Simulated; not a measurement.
## Mg(0001) + 1 ML Cl (top) / vacuum / Mg(0001) under bias

Wanted: I(V), the biased transmission and the potential profile of Mg(0001) + 1 ML Cl (top) / vacuum / Mg(0001).

Main program and level: unnamed code; plane-wave DFT, PBE, PAW files; relaxation of a short slab with its outermost layers held, in the first sound run; inputs show where later runs differ.

## (1) Starting point

The cell holds 9 atoms: 8 Mg and 1 Cl. Its edges and angles: a = 3.209 Å, b = 3.209 Å, c = 38.236 Å, α = 90.0°, β = 90.0°, γ = 120.0°. It derives from Mg. Vacuum lies along c.

## (2) Relaxing the junction's middle

The distances at the junction aren't known in advance. A short slab of four layers a side finds them cheaply; its lowest layers are held, and so are the top ones, which fixes the distance between the electrodes.

Input file input.yaml:

```yaml
crystal:
  lattice:
    - [3.20927, 0.0, 0.0]
    - [-1.604635, 2.7793093476, 0.0]
    - [0.0, 0.0, 38.235625]
  atoms:
    - { symbol: Mg, position: [0.3333333333, 0.6666666667, 0.1569217189] }
    - { symbol: Mg, position: [0.0, 0.0, 0.2250562139] }
    - { symbol: Mg, position: [0.3333333333, 0.6666666667, 0.2931907089] }
    - { symbol: Mg, position: [0.0, 0.0, 0.3613252039] }
    - { symbol: Cl, position: [0.0, 0.0, 0.4294458375] }
    - { symbol: Mg, position: [0.0, 0.0, 0.5602139366] }
    - { symbol: Mg, position: [0.3333333333, 0.6666666667, 0.6283484316] }
    - { symbol: Mg, position: [0.0, 0.0, 0.6964829266] }
    - { symbol: Mg, position: [0.3333333333, 0.6666666667, 0.7646174216] }
kpoints:
  mp_grid: { grid: [9, 9, 1] }
hamiltonian:
  xc: pbe
scf:
  occupations: { method: fermi_dirac, width: 0.1 }
relax:
  f_tol: 0.03
  max_steps: 80
  constraints: [{ sites: [0, 1, 8, 7] }]
output:
  write_potential: true
  write_density: true
  volumetric_format: npy
```

Run with:

```bash
$ dft run input.yaml --threads 8 --pin off --max-ram 14336MiB --backend cpu --events-out ev --progress --plain --runs-dir out
```

Numbers of over 12 decimals in the logs are rounded to 6 here.

The log of the run:

```text
Engine: dft, aarch64-unknown-linux-gnu
Pseudopotentials: kind: paw
Pseudopotential: Mg, paw, valence charge 10, recommended cutoff 420 eV (normal), Mg.paw
Pseudopotential: Cl, paw, valence charge 7, recommended cutoff 420 eV (normal), Cl.paw
Functional definition: PBE
  parameter kappa = 0.804
  parameter beta = 0.066725
  exchange = pbe_x(kappa = kappa, mu = beta*pi^2/3)
  correlation = pbe_c(beta = beta)
Crystal: 9 atoms, lattice volume = 341.045 Å³
Basis set: ecut = 420 eV, 6787 PW (Γ), exchange–correlation on 48×48×512 points (8 copies of the dense FFT grid, shifted against one another)
Bands: 53, of which v1, the nominal top of the filled ones, is band 44 counted from 1 (43 counted from 0)
Symmetry: 6 space group operations
Space group: P3m1 (ITA 156), of the structure as read, at distance tolerance 7.0e-5 Å
k-points: 12 of 81 (time reversal used)
Non-local potential: Mg, projectors of the file, l = 0: 3, l = 1: 2, l = 2: 1
Non-local potential: Cl, projectors of the file, l = 0: 2, l = 1: 2, l = 2: 2
PAW form: soft (Blöchl's): semilocal exchange-correlation on the pseudo side does not see the compensation charge
PAW one-centre angular grid: Mg, 110 points (default); XC on 64 Gauss nodes
PAW one-centre angular grid: Cl, 110 points (default); XC on 64 Gauss nodes
Initial density: superposition of atomic densities (neutral atoms: chi_scale 0, normalization atom), corrected by the library's trained network
Initial wavefunctions: pseudopotential atomic-orbital guess
Functional: x = pbe(κ = 0.804, μ = 0.219515), c = pbe(β = 0.066725)
SCF iter   1: F=—  HF=-16471.427270 eV  |F-HF|=—  |Δ(HF+E_count)|=         —  Δρ=1.61e-2  dr2=1.44e2  ethr=1.77e-3  ⟨swp⟩=12.5  Hψ=3153  notcnv=0  defer=4
preconditioner: auto → LDOS  [metal: Δε(μ)=0.030 eV  Ē_g=5.113 eV  σ=0.100 eV  W_gap=0.07  n_scr=26 (ndim 8)  ℏωp=9.2 eV  f_vac=0.333  D(μ)=3.59/eV (n_scr^D=16)  β→1.0]
SCF iter   2: F=—  HF=-16474.142296 eV  |F-HF|=—  |Δ(HF+E_count)|=    2.72e0  Δρ=5.86e-2  dr2=2.23e2  ethr=1.77e-3  ⟨swp⟩=3.6  Hψ=1065  notcnv=0  defer=7
SCF iter   3: F=—  HF=-16471.545316 eV  |F-HF|=—  |Δ(HF+E_count)|=    2.60e0  Δρ=4.21e-2  dr2=1.05e2  ethr=1.77e-3  ⟨swp⟩=2.6  Hψ=791  notcnv=0  defer=2
SCF iter   4: F=—  HF=-16470.089149 eV  |F-HF|=—  |Δ(HF+E_count)|=    1.46e0  Δρ=2.28e-2  dr2=3.43e1  ethr=1.77e-3  ⟨swp⟩=2.2  Hψ=874  notcnv=0  defer=3
SCF iter   5: F=—  HF=-16469.672208 eV  |F-HF|=—  |Δ(HF+E_count)|=   4.17e-1  Δρ=1.26e-2  dr2=2.17e0  ethr=1.77e-3  ⟨swp⟩=2.2  Hψ=941  notcnv=0  defer=4
SCF iter   6: F=—  HF=-16469.585112 eV  |F-HF|=—  |Δ(HF+E_count)|=   8.71e-2  Δρ=4.83e-3  dr2=5.09e-1  ethr=1.77e-3  ⟨swp⟩=1.8  Hψ=726  notcnv=0  defer=5
SCF iter   7: F=—  HF=-16469.572043 eV  |F-HF|=—  |Δ(HF+E_count)|=   1.31e-2  Δρ=1.27e-3  dr2=4.79e-2  ethr=5.85e-4  ⟨swp⟩=1.3  Hψ=672  notcnv=0  defer=5
SCF iter   8: F=—  HF=-16469.571049 eV  |F-HF|=—  |Δ(HF+E_count)|=   9.94e-4  Δρ=2.11e-4  dr2=1.27e-3  ethr=5.51e-5  ⟨swp⟩=1.9  Hψ=653  notcnv=0  defer=5
SCF iter   9: F=—  HF=-16469.571028 eV  |F-HF|=—  |Δ(HF+E_count)|=   2.07e-5  Δρ=8.46e-5  dr2=4.39e-4  ethr=1.46e-6  ⟨swp⟩=2.0  Hψ=767  notcnv=0  defer=5
SCF iter  10: F=-16469.571015 eV  HF=-16469.571024 eV  |F-HF|=8.74e-6  |Δ(HF+E_count)|=   4.31e-6  Δρ=1.53e-5  dr2=1.02e-5  ethr=2.59e-8  ⟨swp⟩=10.1  Hψ=4435  notcnv=0
SCF 1 converged in 10 iterations: F = -16469.571015 eV  dr2 = 1.02e-5
  greatest PAW one-centre occupation: 1.000 electrons in one spin orbital (limit 2), on the Mg atom at site 1 (counted from 0), in its partial waves of l = 0
relax step   1: F+E_penalty+E_count = -16469.57101519 eV  Δ(F+E_penalty+E_count) = +0.000e0 eV  max|allowed force component| = 1.302e0 eV/Å  Δτ_max = 0.0000 Å  (10 SCF iters, dr2 threshold 2.25e-5 eV, accepted)
Initial density: handed on by an earlier stage of this run
Initial wavefunctions: those handed on with the density
iter 1 solved again at ethr=5.25e-4 eV; its pass at ethr=3.10e-3 eV (dr2=4.57e-1 eV) is discarded
SCF iter   1: F=—  HF=-16469.891489 eV  |F-HF|=—  |Δ(HF+E_count)|=         —  Δρ=4.29e-3  dr2=5.20e-1  ethr=5.25e-4  ⟨swp⟩=1.0  Hψ=2063  notcnv=0  defer=5
eigensolver tolerance schedule calibrated: the retry pair's looser diagonalisation under-reported the residual by θ = 0.12 (0.16/decade); ethr = c·dr2/N_el runs at the constant in force after the calibration composes with the one it found (an armed cap, an earlier calibration), c = 4.1e-2
preconditioner: auto → LDOS  [metal: Δε(μ)=0.054 eV  Ē_g=4.818 eV  σ=0.100 eV  W_gap=0.13  n_scr=26 (ndim 8)  ℏωp=9.2 eV  f_vac=0.340  D(μ)=5.42/eV (n_scr^D=20)  β→1.0]
SCF iter   2: F=—  HF=-16469.885354 eV  |F-HF|=—  |Δ(HF+E_count)|=   6.14e-3  Δρ=3.68e-3  dr2=2.03e-1  ethr=2.42e-4  ⟨swp⟩=2.7  Hψ=888  notcnv=0  defer=5
SCF iter   3: F=—  HF=-16469.854536 eV  |F-HF|=—  |Δ(HF+E_count)|=   3.08e-2  Δρ=6.69e-4  dr2=5.78e-3  ethr=9.48e-5  ⟨swp⟩=2.3  Hψ=879  notcnv=0  defer=6
SCF iter   4: F=—  HF=-16469.853933 eV  |F-HF|=—  |Δ(HF+E_count)|=   6.03e-4  Δρ=1.05e-4  dr2=1.81e-4  ethr=2.70e-6  ⟨swp⟩=2.0  Hψ=771  notcnv=0  defer=6
SCF iter   5: F=-16469.853930 eV  HF=-16469.853942 eV  |F-HF|=1.13e-5  |Δ(HF+E_count)|=   8.78e-6  Δρ=2.80e-5  dr2=1.62e-5  ethr=4.67e-8  ⟨swp⟩=9.8  Hψ=4573  notcnv=0
SCF 2 converged in 5 iterations: F = -16469.853930 eV  dr2 = 1.62e-5
  greatest PAW one-centre occupation: 1.000 electrons in one spin orbital (limit 2), on the Mg atom at site 7 (counted from 0), in its partial waves of l = 0
relax step   2: F+E_penalty+E_count = -16469.85393032 eV  Δ(F+E_penalty+E_count) = -2.829e-1 eV  max|allowed force component| = 8.346e-1 eV/Å  Δτ_max = 0.1972 Å  (5 SCF iters, dr2 threshold 1.00e-4 eV, accepted)
iter 1 solved again at ethr=5.65e-4 eV; its pass at ethr=3.10e-3 eV (dr2=4.91e-1 eV) is discarded
SCF iter   1: F=—  HF=-16469.923590 eV  |F-HF|=—  |Δ(HF+E_count)|=         —  Δρ=4.79e-3  dr2=5.37e-1  ethr=5.65e-4  ⟨swp⟩=1.0  Hψ=2011  notcnv=0  defer=5
eigensolver tolerance schedule calibrated: the retry pair's looser diagonalisation under-reported the residual by θ = 0.09 (0.12/decade); ethr = c·dr2/N_el runs at the constant in force after the calibration composes with the one it found (an armed cap, an earlier calibration), c = 7.4e-2
preconditioner: auto → LDOS  [metal: Δε(μ)=0.059 eV  Ē_g=4.910 eV  σ=0.100 eV  W_gap=0.14  n_scr=26 (ndim 8)  ℏωp=9.2 eV  f_vac=0.344  D(μ)=4.83/eV (n_scr^D=18)  β→1.0]
SCF iter   2: F=—  HF=-16469.946355 eV  |F-HF|=—  |Δ(HF+E_count)|=   2.28e-2  Δρ=5.72e-3  dr2=7.93e-1  ethr=4.58e-4  ⟨swp⟩=2.9  Hψ=966  notcnv=0  defer=5
SCF iter   3: F=—  HF=-16469.865880 eV  |F-HF|=—  |Δ(HF+E_count)|=   8.05e-2  Δρ=7.79e-4  dr2=8.45e-3  ethr=4.58e-4  ⟨swp⟩=2.0  Hψ=853  notcnv=0  defer=6
SCF iter   4: F=—  HF=-16469.864850 eV  |F-HF|=—  |Δ(HF+E_count)|=   1.03e-3  Δρ=2.29e-4  dr2=8.11e-4  ethr=7.20e-6  ⟨swp⟩=2.8  Hψ=795  notcnv=0  defer=6
SCF iter   5: F=—  HF=-16469.864725 eV  |F-HF|=—  |Δ(HF+E_count)|=   1.25e-4  Δρ=6.22e-5  dr2=1.64e-4  ethr=6.91e-7  ⟨swp⟩=2.0  Hψ=784  notcnv=0  defer=6
SCF iter   6: F=-16469.864722 eV  HF=-16469.864723 eV  |F-HF|=5.01e-7  |Δ(HF+E_count)|=   1.74e-6  Δρ=1.20e-5  dr2=1.04e-6  ethr=3.71e-8  ⟨swp⟩=9.9  Hψ=4457  notcnv=0
SCF 3 converged in 6 iterations: F = -16469.864722 eV  dr2 = 1.04e-6
  greatest PAW one-centre occupation: 1.000 electrons in one spin orbital (limit 2), on the Mg atom at site 3 (counted from 0), in its partial waves of l = 0
relax step   3: F+E_penalty+E_count = -16469.86472236 eV  Δ(F+E_penalty+E_count) = -1.079e-2 eV  max|allowed force component| = 1.201e0 eV/Å  Δτ_max = 0.1944 Å  (6 SCF iters, dr2 threshold 4.35e-5 eV, accepted)
[...]
relax step   4: F+E_penalty+E_count = -16469.92420504 eV  Δ(F+E_penalty+E_count) = -5.948e-2 eV  max|allowed force component| = 1.284e-1 eV/Å  Δτ_max = 0.1626 Å  (5 SCF iters, dr2 threshold 1.00e-4 eV, accepted)
[...]
relax step   5: F+E_penalty+E_count = -16469.92540740 eV  Δ(F+E_penalty+E_count) = -1.202e-3 eV  max|allowed force component| = 2.359e-2 eV/Å  Δτ_max = 0.0272 Å  (5 SCF iters, dr2 threshold 1.03e-6 eV, accepted)
iter 1 solved again at ethr=9.53e-10 eV; its pass at ethr=3.10e-3 eV (dr2=8.29e-7 eV) is discarded
SCF iter   1: F=—  HF=-16469.925231 eV  |F-HF|=—  |Δ(HF+E_count)|=         —  Δρ=7.30e-6  dr2=8.28e-7  ethr=9.53e-10  ⟨swp⟩=1.0  Hψ=1560  notcnv=0  defer=6
preconditioner: auto → LDOS  [metal: Δε(μ)=0.031 eV  Ē_g=4.840 eV  σ=0.100 eV  W_gap=0.08  n_scr=26 (ndim 8)  ℏωp=9.2 eV  f_vac=0.345  D(μ)=5.31/eV (n_scr^D=20)  β→1.0]
SCF iter   2: F=—  HF=-16469.925408 eV  |F-HF|=—  |Δ(HF+E_count)|=   1.77e-4  Δρ=4.42e-6  dr2=1.49e-7  ethr=9.52e-10  ⟨swp⟩=2.0  Hψ=1090  notcnv=0  defer=6
SCF iter   3: F=-16469.925408 eV  HF=-16469.925408 eV  |F-HF|=6.09e-8  |Δ(HF+E_count)|=   6.60e-9  Δρ=2.34e-6  dr2=7.19e-8  ethr=1.15e-10  ⟨swp⟩=9.8  Hψ=3725  notcnv=0
SCF 6 converged in 3 iterations: F = -16469.925408 eV  dr2 = 7.19e-8
relax step   6: F+E_penalty+E_count = -16469.92540799 eV  Δ(F+E_penalty+E_count) = -5.926e-7 eV  max|allowed force component| = 2.386e-2 eV/Å  Δτ_max = 0.0000 Å  (3 SCF iters, accepted)
NSCF: frozen V_eff on 12 k-points
the band table was solved once a step of the walk had ended and its energy, with any forces and stress, was formed, with the checks that follow a solve (3047 applications of the Hamiltonian). They found nothing against the state; the energy, forces and stress were not computed again (output.eigenvalues in the input reference)
WARN: The output density's exchange-correlation potential varies sharply where the density is thin. Do not read a vacuum level from v_tot or v_xc, or from such a field of the output density. On a cell that repeats whose density bears no net charge and no dipole along the vacuum's axis use v_es (v_loc + v_h of the components); under efield.dipole_correction with no amplitude use v_es + v_field, which holds any externa [...]
SCF converged after 3 iterations
Free energy (F): -16469.925408 eV
Harris-Foulkes:  -16469.925408 eV  (|F-HF|=6.09e-8)
Internal energy: -16469.756862 eV  (E = F + TS)
E sigma→0 (E₀):  -16469.841135 eV
Entropy (-TS):   -0.168546 eV (-18.727 meV/atom)
Fermi energy:    1.721332 eV
--- Per-component energies (eV) ---
  E_band       = -3200.665104
  E_kinetic    = 758.268288
  E_local      = -56242.383797  (includes V_loc(G=0)·N_el)
  E_nonlocal   = 794.604160
  E_hartree    = 26062.894517
  E_xc         = -332.416813
  E_vxc        = -412.528140  (∫ρ·V_xc dr)
  E_paw        = -3000.066224  (= ΣΔE_a)
  E_vpaw       = -224.429625  (= ΣTr[D̂ρ^β])
  E_aug_tail   = 0.000064  (compensation charges beyond the density's cutoff)
  E_ewald      = 15489.342943
  E_smearing   = -0.168546  (= −TS)
  E_closure    = -0.000000  (closes the sum)
  Σ components = -16469.925408   (vs F -16469.925408, Δ=0.00e0)
--- Forces (eV/Å), atoms counted from 1 ---
  atom   1  Mg     0.00000000    -0.00000000    -0.00842133
  atom   2  Mg     0.00000000     0.00000000     0.04950088
  atom   3  Mg     0.00000000    -0.00000000     0.00021683
  atom   4  Mg     0.00000000     0.00000000     0.02099394
  atom   5  Cl    -0.00000000     0.00000000    -0.02386123
  atom   6  Mg     0.00000000     0.00000000    -0.00029243
  atom   7  Mg     0.00000000    -0.00000000     0.00035576
  atom   8  Mg    -0.00000000     0.00000000    -0.07852897
  atom   9  Mg     0.00000000    -0.00000000     0.04016131
  max |Σ_I F_I| component: 1.25e-4 eV/Å
--- Band table (eV; the first three rows and the last of 12) ---
  k-point 0: bands = [... 40 lower, -1.0087, -0.1563, 0.7944, 1.8614, 1.8614, 2.0015, 3.0389, 4.1361, ... 5 higher]
  k-point 1: bands = [... 40 lower, -0.7725, 0.0396, 1.0176, 1.2604, 1.7503, 2.2542, 3.2636, 4.3668, ... 5 higher]
  k-point 2: bands = [... 40 lower, -0.0741, -0.0059, 0.7316, 1.4862, 1.6911, 2.8510, 3.9143, 4.9767, ... 5 higher]
  k-point 11: bands = [... 40 lower, 1.4373, 1.4585, 2.0619, 2.1004, 2.1391, 2.1523, 2.1577, 2.2739, ... 5 higher]
--- Relaxed structure (6 steps of the walk, 6 accepted, 0 SCFs on fresh bases) ---
  F+E_penalty+E_count = -16469.92540799 eV   max|allowed force component| = 2.386e-2 eV/Å
  atoms:
    - { symbol: Mg, position: [0.333333, 0.666667, 0.156922] }
    - { symbol: Mg, position: [0.0, -2.375785896462145e-17, 0.225056] }
    - { symbol: Mg, position: [0.333333, 0.666667, 0.292410] }
    - { symbol: Mg, position: [-1.9943028069303367e-18, -2.375785896462145e-17, 0.359064] }
    - { symbol: Cl, position: [-1.0745907404093449e-17, -2.375785896462145e-17, 0.417260] }
    - { symbol: Mg, position: [-1.81522805807852e-18, -2.375785896462145e-17, 0.558155] }
    - { symbol: Mg, position: [0.333333, 0.666667, 0.628378] }
    - { symbol: Mg, position: [0.0, -2.375785896462145e-17, 0.696483] }
    - { symbol: Mg, position: [0.333333, 0.666667, 0.7646174216] }
```

Wall time 11 s (8 threads of Arm Neoverse V2, shared host); peak memory 1 GiB; 81 s of CPU time.

This run has no spin polarisation although its electron count is odd.

The steps of the relaxation:

| step | energy less that of the first step (eV) | largest force component (eV/Å) |
| --- | --- | --- |
| 1 | 0.0000 | 1.3017 |
| 2 | -0.2829 | 0.8346 |
| 3 | -0.2937 | 1.2014 |
| 4 | -0.3532 | 0.1284 |
| 5 | -0.3544 | 0.0236 |
| 6 | -0.3544 | 0.0239 |

The run keeps the 6 symmetry operations that it works with, so distortions that break them were not tested.

The atoms that moved most (Å):

```csv
atom,dx,dy,dz,length
Cl5,0.000,0.000,-0.466,0.466
Mg4,0.000,0.000,-0.086,0.086
Mg6,0.000,0.000,-0.079,0.079
Mg3,0.000,0.000,-0.030,0.030
```

Final coordinates:

```cif
data_structure
_symmetry_space_group_name_H-M 'P 1'
_symmetry_Int_Tables_number 1
_cell_length_a 3.2093
_cell_length_b 3.2093
_cell_length_c 38.2356
_cell_angle_alpha 90.000
_cell_angle_beta 90.000
_cell_angle_gamma 120.000
_cell_volume 341.04
loop_
_atom_site_label
_atom_site_type_symbol
_atom_site_fract_x
_atom_site_fract_y
_atom_site_fract_z
_atom_site_occupancy
Mg1 Mg 0.33333 0.66667 0.15692 1
Mg2 Mg 0.00000 0.00000 0.22506 1
Mg3 Mg 0.33333 0.66667 0.29241 1
Mg4 Mg 0.00000 0.00000 0.35906 1
Cl5 Cl 0.00000 0.00000 0.41726 1
Mg6 Mg 0.00000 0.00000 0.55816 1
Mg7 Mg 0.33333 0.66667 0.62838 1
Mg8 Mg 0.00000 0.00000 0.69648 1
Mg9 Mg 0.33333 0.66667 0.76462 1
```

Numbers from this step:

| Item | Value |
| --- | --- |
| free energy | -16469.9254 eV |
| energy at zero smearing | -16469.8411 eV |
| Fermi energy | 1.721 eV |

The largest force component on a free atom ends at 0.024 eV/Å, under the tolerance of 0.03, after 6 steps.

(Continued in part 2 of 2.)

[Logs are printed without paths, hosts, clocks, repeated set-up lines and the standing remarks that a program may print on its own settings, such as how far it seeks lower states.]

[Hosts, paths, dates, database ids (printed as entryN), source tags and the programs' standing remarks are cut or masked in the printed files.]
